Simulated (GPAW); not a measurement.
Records of electronic-structure calculations.

```xyz
5
Lattice="2.892 0.000 0.000 1.446 2.505 0.000 0.000 0.000 24.755" Properties=species:S:1:pos:R:3 subject="Screening of a field by C/Ag(111)" method="GPAW, PAW setups; slab in vacuum (and 2 further levels or steps)" program="GPAW 26.7.0" settings_of_one_run="mode pw, cutoff 500 eV, PBE, k mesh (12, 12), fermi-dirac smearing, smearing width 0.1 eV, nbands 160, dipole on, probe 5.8 Å" cost="10 runs, 5.6 h in all on 1 thread of Arm Neoverse N1, shared host (the runs of this entry)" notes="The in-plane lattice was kept as typed, which isn’t the functional’s own and leaves some strain; spin-orbit coupling and temperature are left out." work_function_upper_and_lower_face="6.724 and 4.478 eV" dipole_along_the_normal="-0.0900 e Å" induced_dipole_per_field="0.451 e Å per V/Å" out_of_plane_polarisability_per_area_alpha_eps_0_a="11.3 Å"
Ag    0.000    0.000    8.000
Ag    1.446    0.835   10.361
Ag    2.892    1.468   12.796
Ag    0.000   -0.284   15.236
C     1.446    0.544   16.638
```

[Logs are printed without paths, hosts, clocks, repeated set-up lines and the standing remarks that a program may print on its own settings, such as how far it seeks lower states.]

[Hosts, paths, dates, database ids (printed as entryN), source tags and the programs' standing remarks are cut or masked in the printed files.]
